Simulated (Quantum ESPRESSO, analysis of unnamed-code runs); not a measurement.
**Vibrations at C_Si in Si (Fd-3m) from displaced atoms (Quantum ESPRESSO)**

Aim: the highest vibrational modes at C_Si in Si (Fd-3m), charge 0, from forces under small displacements. Model: a cell of 54 host atoms with 1 Si taken out and 1 C put in.

Main program and level: Quantum ESPRESSO 7.5; Quantum ESPRESSO plane-wave DFT, LDA, GBRV 1.5 LDA potentials; relaxation and finite-displacement force constants of a defect supercell.

## Step 1: The starting structure

The cell holds 54 atoms: 53 Si and 1 C. Its edges and angles: a = 11.456 Å, b = 11.456 Å, c = 11.456 Å, α = 60.0°, β = 60.0°, γ = 60.0°. It derives from Si. Nearest the centre at fractional (0.417, 0.417, 0.417): C28 at 0.01 Å, Si33 at 2.31 Å, Si29 at 2.33 Å, Si27 at 2.33 Å, Si45 at 2.33 Å, Si34 at 3.79 Å, Si16 at 3.79 Å, Si26 at 3.81 Å.

The host's cell was relaxed beforehand at this level; the supercell's shortest repeat is 11.5 Å, and it is sampled at the zone centre.

## Step 2: Relaxation

Harmonic modes want a structure without forces; the start is slightly displaced and has no symmetry.

The input, pw.in:

```
&CONTROL
  calculation = 'relax'
  prefix = 'pwscf'
  outdir = './tmp'
  pseudo_dir = './pseudo'
  tprnfor = .true.
  disk_io = 'low'
  nstep = 90
  forc_conv_thr = 0.00047
  etot_conv_thr = 0.0001
/
&SYSTEM
  ibrav = 0
  nat = 54
  ntyp = 2
  ecutwfc = 45
  ecutrho = 360
  nbnd = 116
  occupations = 'smearing'
  smearing = 'fd'
  degauss = 0.00073499
  nosym = .true.
/
&ELECTRONS
  conv_thr = 5d-08
  electron_maxstep = 100
  mixing_beta = 0.5
/
&IONS
  ion_dynamics = 'bfgs'
/
ATOMIC_SPECIES
Si    28.0850 si_lda_v1.uspp.F.UPF
C     12.0110 c_lda_v1.2.uspp.F.UPF
CELL_PARAMETERS angstrom
   0.0000000000    8.1005831178    8.1005831178
   8.1005831178    0.0000000000    8.1005831178
   8.1005831178    8.1005831178    0.0000000000
ATOMIC_POSITIONS crystal
Si     0.0000216443   -0.0005292705    0.0005315484
Si     0.0828188097    0.0820116066    0.0830059346
Si     0.0007294522   -0.0016408802    0.3350855825
Si     0.0846917577    0.0826357632    0.4162152919
Si    -0.0009861643    0.0009319982    0.6659298660
Si     0.0810213391    0.0847979520    0.7498228872
Si    -0.0011388532    0.3310618116   -0.0012490077
Si     0.0826286702    0.4178736351    0.0816910423
Si    -0.0026483665    0.3313213692    0.3356355563
Si     0.0838920903    0.4163177261    0.4160180996
Si     0.0000683871    0.3314530043    0.6657136149
Si     0.0843167822    0.4141878909    0.7509810368
Si     0.0003085992    0.6652774037    0.0013290419
Si     0.0835980808    0.7498533584    0.0832731344
Si     0.0024628037    0.6667200215    0.3310115199
Si     0.0856719440    0.7478823994    0.4159193908
Si     0.0031517607    0.6649263964    0.6672191143
Si     0.0850466310    0.7493545691    0.7484246854
Si     0.3340788121   -0.0008686502    0.0005190788
Si     0.4167551906    0.0819936730    0.0859085483
Si     0.3328341306    0.0007348680    0.3329746208
Si     0.4170478401    0.0825888602    0.4152127897
Si     0.3323361184   -0.0014535860    0.6697845104
Si     0.4161566349    0.0801539645    0.7517079149
Si     0.3348359084    0.3341583962   -0.0016827231
Si     0.4153841727    0.4172666618    0.0840099202
Si     0.3345792620    0.3312948229    0.3349085523
C      0.4171624634    0.4159472371    0.4168237657
Si     0.3324738541    0.3341714780    0.6654632071
Si     0.4187616987    0.4157809707    0.7500643084
Si     0.3336598423    0.6657108149    0.0009111446
Si     0.4162276765    0.7515192501    0.0837623251
Si     0.3332864563    0.6635874648    0.3340221642
Si     0.4174359858    0.7475642682    0.4153335421
Si     0.3344897136    0.6639701691    0.6696669438
Si     0.4178909867    0.7496886018    0.7491560303
Si     0.6672897132    0.0006777172   -0.0010043715
Si     0.7484882896    0.0846984222    0.0829309670
Si     0.6658982661    0.0012495495    0.3321491252
Si     0.7518727995    0.0818174450    0.4165938611
Si     0.6659269563    0.0005200783    0.6663119588
Si     0.7511380464    0.0828671641    0.7467669054
Si     0.6678046209    0.3289620998    0.0004297264
Si     0.7492377915    0.4188713474    0.0825299193
Si     0.6662790673    0.3360340046    0.3308751469
Si     0.7483506481    0.4178088028    0.4181941664
Si     0.6669289639    0.3351053096    0.6645986618
Si     0.7497207656    0.4154769394    0.7501844442
Si     0.6672271979    0.6684338740   -0.0029265185
Si     0.7510493076    0.7489753658    0.0840726407
Si     0.6664884269    0.6658075162    0.3329066439
Si     0.7493675014    0.7500771280    0.4166042767
Si     0.6687274316    0.6676687508    0.6631118502
Si     0.7499578417    0.7506667917    0.7480902733
K_POINTS gamma
```

Started as:

```sh
$ OMP_NUM_THREADS=1 mpirun -n 4 pw.x -in pw.in > pw.out
```

What it wrote:

```text
[shortened: banners, details of potentials and solvers, and blank lines are left out]
     gamma-point specific algorithms are used
     bravais-lattice index     =            0
     lattice parameter (alat)  =      21.6486  a.u.
     unit-cell volume          =    7174.2325 (a.u.)^3
     number of atoms/cell      =           54
     number of atomic types    =            2
     number of electrons       =       216.00
     number of Kohn-Sham states=          116
     kinetic-energy cutoff     =      45.0000  Ry
     charge density cutoff     =     360.0000  Ry
     scf convergence threshold =      5.0E-08
     mixing beta               =       0.5000
     number of iterations used =            8  plain     mixing
     energy convergence thresh.=      1.0E-04
     force convergence thresh. =      4.7E-04
     Exchange-correlation= SLA  PZ   NOGX NOGC
                           (   1   1   0   0   0   0   0)
     nstep                     =           90
     crystal axes: (cart. coord. in units of alat)
               a(1) = (   0.000000   0.707107   0.707107 )
               a(2) = (   0.707107   0.000000   0.707107 )
               a(3) = (   0.707107   0.707107   0.000000 )
     PseudoPot. # 1 for Si read from file:
     si_lda_v1.uspp.F.UPF
     Pseudo is Ultrasoft + core correction, Zval =  4.0
[...]
PseudoPot. # 2 for C  read from file:
     c_lda_v1.2.uspp.F.UPF
     Pseudo is Ultrasoft + core correction, Zval =  4.0
     atomic species   valence    mass     pseudopotential
     Si                4.00    28.08500     Si( 1.00)
     C                 4.00    12.01100     C ( 1.00)
     No symmetry found
     site n.     atom                  positions (alat units)
         1        Si     tau(   1) = (   0.0000016   0.0003912  -0.0003589  )
         2        Si     tau(   2) = (   0.1166850   0.1172558   0.1165527  )
         3        Si     tau(   3) = (   0.2357810   0.2374571  -0.0006445  )
         4        Si     tau(   4) = (   0.3527410   0.3541948   0.1183184  )
[...]
number of k points=     1  Fermi-Dirac smearing, width (Ry)=  0.0007
                       cart. coord. in units 2pi/alat
        k(    1) = (   0.0000000   0.0000000   0.0000000), wk =   2.0000000
     Dense  grid:   413775 G-vectors     FFT dimensions: ( 135, 135, 135)
     Smooth grid:   146111 G-vectors     FFT dimensions: (  96,  96,  96)
     starting charge     215.9680, renormalised to     216.0000
     Self-consistent Calculation
     iteration #  1     ecut=    45.00 Ry     beta= 0.50
     total energy              =    -520.28858743 Ry
     estimated scf accuracy    <       2.27334792 Ry
     iteration #  2     ecut=    45.00 Ry     beta= 0.50
     total energy              =    -520.21725946 Ry
     estimated scf accuracy    <       0.79732626 Ry
     iteration #  3     ecut=    45.00 Ry     beta= 0.50
     total energy              =    -520.20468140 Ry
     estimated scf accuracy    <       0.96366282 Ry
[...]
c_bands:  1 eigenvalues not converged
[...]
c_bands:  1 eigenvalues not converged
[...]
estimated scf accuracy    <       0.00000208 Ry
[... 117 further cycles ...]
     iteration #  5     ecut=    45.00 Ry     beta= 0.50
     total energy              =    -520.53572337 Ry
     estimated scf accuracy    <          9.7E-09 Ry
     iteration #  6     ecut=    45.00 Ry     beta= 0.50
     total energy              =    -520.53572337 Ry
     estimated scf accuracy    <          2.4E-09 Ry
     iteration #  7     ecut=    45.00 Ry     beta= 0.50
     End of self-consistent calculation
          k = 0.0000 0.0000 0.0000 ( 18331 PWs)   bands (ev):
    -6.4974  -5.5864  -4.4662  -4.4660  -4.4658  -4.4535  -4.3781  -4.3777
    -4.3773  -4.0993  -3.9109  -3.9108  -3.9107  -3.8660  -3.8658  -3.1566
    -2.5646  -2.5631  -2.5624  -2.5032  -2.5024  -2.5016  -2.4888  -2.4882
    -2.4879  -2.4407  -2.4393  -0.9972  -0.7379  -0.7369  -0.7361  -0.6218
[...]
the Fermi energy is     6.3258 ev
!    total energy              =    -520.53572337 Ry
     estimated scf accuracy    <          2.0E-10 Ry
     smearing contrib. (-TS)   =      -0.00000198 Ry
     internal energy E=F+TS    =    -520.53572139 Ry
     The total energy is F=E-TS. E is the sum of the following terms:
     one-electron contribution =     131.61774486 Ry
     hartree contribution      =      34.89312617 Ry
     xc contribution           =    -232.60284289 Ry
     ewald contribution        =    -454.44374953 Ry
     convergence has been achieved in   7 iterations
     Forces acting on atoms (cartesian axes, Ry/au):
     atom    1 type  1   force =    -0.00029453   -0.00043277   -0.00027436
     atom    2 type  1   force =    -0.00028305   -0.00022942   -0.00024114
     atom    3 type  1   force =     0.00022474   -0.00018453    0.00002007
     atom    4 type  1   force =     0.00029784    0.00042943   -0.00026412
[...]
Total force =     0.002298     Total SCF correction =     0.000020
     Energy error            =      1.0E-05 Ry
     Gradient error          =      5.5E-04 Ry/Bohr
     number of scf cycles    =  16
     number of bfgs steps    =  15
     energy             old  =    -520.5357129364 Ry
     energy             new  =    -520.5357233704 Ry
     CASE: energy            _new < energy            _old
     new trust radius        =       0.0024980713 bohr
     new conv_thr            =       0.0000000005 Ry
ATOMIC_POSITIONS (crystal)
Si               0.0001220864       -0.0004062532       -0.0000785210
Si               0.0836228386        0.0828918377        0.0833055404
Si               0.0003732222       -0.0006197622        0.3330377802
Si               0.0836329950        0.0828204716        0.4161285934
[...]
Self-consistent Calculation
     iteration #  1     ecut=    45.00 Ry     beta= 0.50
     total energy              =    -520.53573153 Ry
     estimated scf accuracy    <       0.00000464 Ry
     iteration #  2     ecut=    45.00 Ry     beta= 0.50
     total energy              =    -520.53573202 Ry
     estimated scf accuracy    <       0.00000122 Ry
     iteration #  3     ecut=    45.00 Ry     beta= 0.50
     total energy              =    -520.53573214 Ry
     estimated scf accuracy    <       0.00000040 Ry
[...]
estimated scf accuracy    <       0.00000009 Ry
     iteration #  5     ecut=    45.00 Ry     beta= 0.50
     total energy              =    -520.53573220 Ry
     estimated scf accuracy    <          9.4E-09 Ry
     iteration #  6     ecut=    45.00 Ry     beta= 0.50
     total energy              =    -520.53573220 Ry
     estimated scf accuracy    <          2.9E-09 Ry
     iteration #  7     ecut=    45.00 Ry     beta= 0.50
     End of self-consistent calculation
          k = 0.0000 0.0000 0.0000 ( 18331 PWs)   bands (ev):
    -6.5007  -5.5874  -4.4659  -4.4658  -4.4657  -4.4543  -4.3773  -4.3771
    -4.3768  -4.1008  -3.9109  -3.9108  -3.9107  -3.8652  -3.8651  -3.1576
    -2.5646  -2.5636  -2.5627  -2.5022  -2.5015  -2.5009  -2.4892  -2.4887
    -2.4884  -2.4400  -2.4387  -0.9982  -0.7385  -0.7376  -0.7365  -0.6217
[...]
the Fermi energy is     6.3259 ev
!    total energy              =    -520.53573220 Ry
     estimated scf accuracy    <          1.8E-10 Ry
     smearing contrib. (-TS)   =      -0.00000196 Ry
     internal energy E=F+TS    =    -520.53573024 Ry
     The total energy is F=E-TS. E is the sum of the following terms:
     one-electron contribution =     131.60814241 Ry
     hartree contribution      =      34.89778265 Ry
     xc contribution           =    -232.60295941 Ry
     ewald contribution        =    -454.43869589 Ry
     convergence has been achieved in   7 iterations
     Forces acting on atoms (cartesian axes, Ry/au):
     atom    1 type  1   force =    -0.00025813   -0.00030501   -0.00027213
     atom    2 type  1   force =    -0.00020294   -0.00016242   -0.00018213
     atom    3 type  1   force =     0.00010953    0.00000274   -0.00010121
     atom    4 type  1   force =     0.00022163    0.00026699   -0.00018529
[...]
Total force =     0.001756     Total SCF correction =     0.000017
     Energy error            =      8.8E-06 Ry
     Gradient error          =      4.1E-04 Ry/Bohr
     bfgs converged in  17 scf cycles and  16 bfgs steps
     (criteria: energy <  1.0E-04 Ry, force <  4.7E-04 Ry/Bohr)
     End of BFGS Geometry Optimization
     Final energy             =    -520.5357322029 Ry
Begin final coordinates
ATOMIC_POSITIONS (crystal)
Si               0.0001220864       -0.0004062532       -0.0000785210
Si               0.0836228386        0.0828918377        0.0833055404
Si               0.0003732222       -0.0006197622        0.3330377802
Si               0.0836329950        0.0828204716        0.4161285934
[...]
End final coordinates
   JOB DONE.
```

Run time: 9.3 min. Hardware: 4 MPI ranks of Arm Neoverse V1, shared host; peak memory 2.8 GiB; 37 min of CPU time.

Relaxation path:

```csv
step,energy less that of the first step (eV)
0,0.0000
1,-0.5647
2,-1.0427
3,-1.5549
4,-1.8298
5,-1.8701
6,-1.9088
7,-1.9145
8,-1.9165
9,-1.9175
10,-1.9179
11,-1.9181
12,-1.9183
13,-1.9187
14,-1.9189
15,-1.9191
16,-1.9192
```

The atoms that moved most (Å):

```csv
atom,dx,dy,dz,length
Si45,0.175,-0.162,-0.203,0.313
Si27,0.181,0.159,0.186,0.304
Si29,-0.183,-0.164,0.177,0.303
Si33,-0.170,0.181,-0.159,0.295
Si24,0.002,-0.057,0.076,0.095
Si40,0.056,-0.066,-0.009,0.087
Si32,-0.027,0.053,-0.061,0.085
Si30,-0.048,-0.066,-0.008,0.082
```

From the first step to the last the energy fell by 1.919 eV, and the largest move was 0.31 Å (Si45).

## Step 3: Displaced atoms

Forces at +u and −u give one row of force constants by a central difference; the threshold is tighter, since small differences of forces are read.

5 atoms, the light atom and those nearest to it (Si27, C28, Si29, Si33 and Si45) are moved by ±0.015 Å along x, y and z, one at a time: 30 runs. The first:

The input, pw.in:

```
&CONTROL
  calculation = 'scf'
  prefix = 'pwscf'
  outdir = './tmp'
  pseudo_dir = './pseudo'
  tprnfor = .true.
  disk_io = 'low'
/
&SYSTEM
  ibrav = 0
  nat = 54
  ntyp = 2
  ecutwfc = 45
  ecutrho = 360
  nbnd = 116
  occupations = 'smearing'
  smearing = 'fd'
  degauss = 0.00073499
  nosym = .true.
/
&ELECTRONS
  conv_thr = 1d-09
  electron_maxstep = 100
  mixing_beta = 0.5
  startingpot = 'file'
  startingwfc = 'file'
/
ATOMIC_SPECIES
Si    28.0850 si_lda_v1.uspp.F.UPF
C     12.0110 c_lda_v1.2.uspp.F.UPF
CELL_PARAMETERS angstrom
   0.0000000000    8.1005831178    8.1005831178
   8.1005831178    0.0000000000    8.1005831178
   8.1005831178    8.1005831178    0.0000000000
ATOMIC_POSITIONS crystal
Si     0.0001220864   -0.0004062532   -0.0000785210
Si     0.0836228386    0.0828918377    0.0833055404
[... 13 atom lines left out ...]
Si     0.0897572881    0.7428033103    0.4166348709
[... 10 atom lines left out ...]
Si     0.3438150569    0.3449949887    0.3453489755
C      0.4167854990    0.4159776470    0.4167436943
Si     0.3446011736    0.3439420613    0.6330736594
[... 3 atom lines left out ...]
Si     0.3451188428    0.6321354749    0.3445476938
[... 11 atom lines left out ...]
Si     0.6329487836    0.3442431452    0.3442381379
[... 8 atom lines left out ...]
Si     0.7503833801    0.7496154900    0.7492882392
K_POINTS gamma
```

What it wrote:

```text
[shortened: banners, details of potentials and solvers, and blank lines are left out]
[banner, memory and clock lines left out]
     gamma-point specific algorithms are used
     bravais-lattice index     =            0
     lattice parameter (alat)  =      21.6486  a.u.
     unit-cell volume          =    7174.2325 (a.u.)^3
     number of atoms/cell      =           54
     number of atomic types    =            2
     number of electrons       =       216.00
     number of Kohn-Sham states=          116
     kinetic-energy cutoff     =      45.0000  Ry
     charge density cutoff     =     360.0000  Ry
     scf convergence threshold =      1.0E-09
     mixing beta               =       0.5000
     number of iterations used =            8  plain     mixing
     Exchange-correlation= SLA  PZ   NOGX NOGC
                           (   1   1   0   0   0   0   0)
     crystal axes: (cart. coord. in units of alat)
               a(1) = (   0.000000   0.707107   0.707107 )
[...]
The initial density is read from file :
     ./tmp/pwscf.save/charge-density
     Self-consistent Calculation
     iteration #  1     ecut=    45.00 Ry     beta= 0.50
     total energy              =    -520.53442947 Ry
     estimated scf accuracy    <       0.00322777 Ry
     iteration #  2     ecut=    45.00 Ry     beta= 0.50
[...]
total energy              =    -520.53562737 Ry
     estimated scf accuracy    <          1.1E-09 Ry
     iteration # 11     ecut=    45.00 Ry     beta= 0.50
[...]
k = 0.0000 0.0000 0.0000 ( 18331 PWs)   bands (ev):
    -6.5160  -5.5902  -4.4678  -4.4652  -4.4635  -4.4541  -4.3781  -4.3767
[...]
the Fermi energy is     6.3260 ev
!    total energy              =    -520.53562737 Ry
     estimated scf accuracy    <          2.4E-10 Ry
[...]
convergence has been achieved in  11 iterations
     Forces acting on atoms (cartesian axes, Ry/au):
     atom    1 type  1   force =    -0.00026220   -0.00033716   -0.00030379
[...]
Total force =     0.008677     Total SCF correction =     0.000028
```

Run time: 40 s. Hardware: 4 MPI ranks; peak memory 2.2 GiB; 2.7 min of CPU time.

Force on C28 when it is itself moved (eV/Å):

```csv
move,Fx,Fy,Fz
−x,0.1689,-0.0038,0.0021
+x,-0.1720,-0.0029,0.0019
−y,-0.0020,0.1671,0.0021
+y,-0.0011,-0.1737,0.0020
−z,-0.0015,-0.0033,0.1725
+z,-0.0016,-0.0034,-0.1685
```

The 30 runs took 20 min together.

## Step 4: The modes

The force constants among the moved atoms are symmetrised, corrected on the diagonal by the sum over all atoms, weighted by the masses and diagonalised.

Frequencies (cm⁻¹): 244, 244, 245, 330, 330, 330, 349, 349, 349, 365, 366, 378, 553, 554, 554.

The highest, neighbours within 1.3 cm⁻¹ together:

```csv
mode (cm⁻¹),modes,mostly on,share
554,3,C28,0.80
378,1,4 Si atoms,1.00
366,2,4 Si atoms,1.00
349,3,4 Si atoms,0.99
330,3,4 Si atoms,1.00
```

With one mass changed (modes that lie mostly on that atom and can be followed):

```csv
atom,new mass (u),mode (cm⁻¹),with the new mass (cm⁻¹),old over new
C28,13.003,554,537,1.032
C28,13.003,554,537,1.032
C28,13.003,553,536,1.032
```

## Step 5: Summary of results

| Property | Result |
| --- | --- |
| atoms displaced | 5 |
| highest modes | 554 (3 modes), 378, 366 (2 modes), 349 (3 modes) cm⁻¹ |
| highest mode lies on | C28, share 0.80 |

What this shows: The highest mode lies at 554 cm⁻¹, with a share of 0.80 on C28. In the relaxed cell the nearest neighbours of C28 are Si33 at 2.02 Å, Si45 at 2.02 Å and Si27 at 2.02 Å. A mass of 13.00 u on C28 moves the 554 cm⁻¹ mode to 537 cm⁻¹, a ratio of 1.032 against 1.040 for the atom alone on a fixed wall. The host's spectrum isn't part of this session; modes inside it are discrete here only because the other atoms are held. The runs told in this session's steps took 29 min of wall time together, on 4 MPI ranks. Limits: harmonic modes at zero temperature, one cell at the zone centre, and LDA's own bond lengths, which move frequencies by a few per cent; hydrogen in a bridge or a short hydrogen bond is strongly anharmonic, and modes on the outer displaced atoms depend on the cut.

[Logs are printed without paths, hosts, clocks, repeated set-up lines and the standing remarks that a program may print on its own settings, such as how far it seeks lower states.]

[Hosts, paths, dates, database ids (printed as entryN), source tags and the programs' standing remarks are cut or masked in the printed files.]
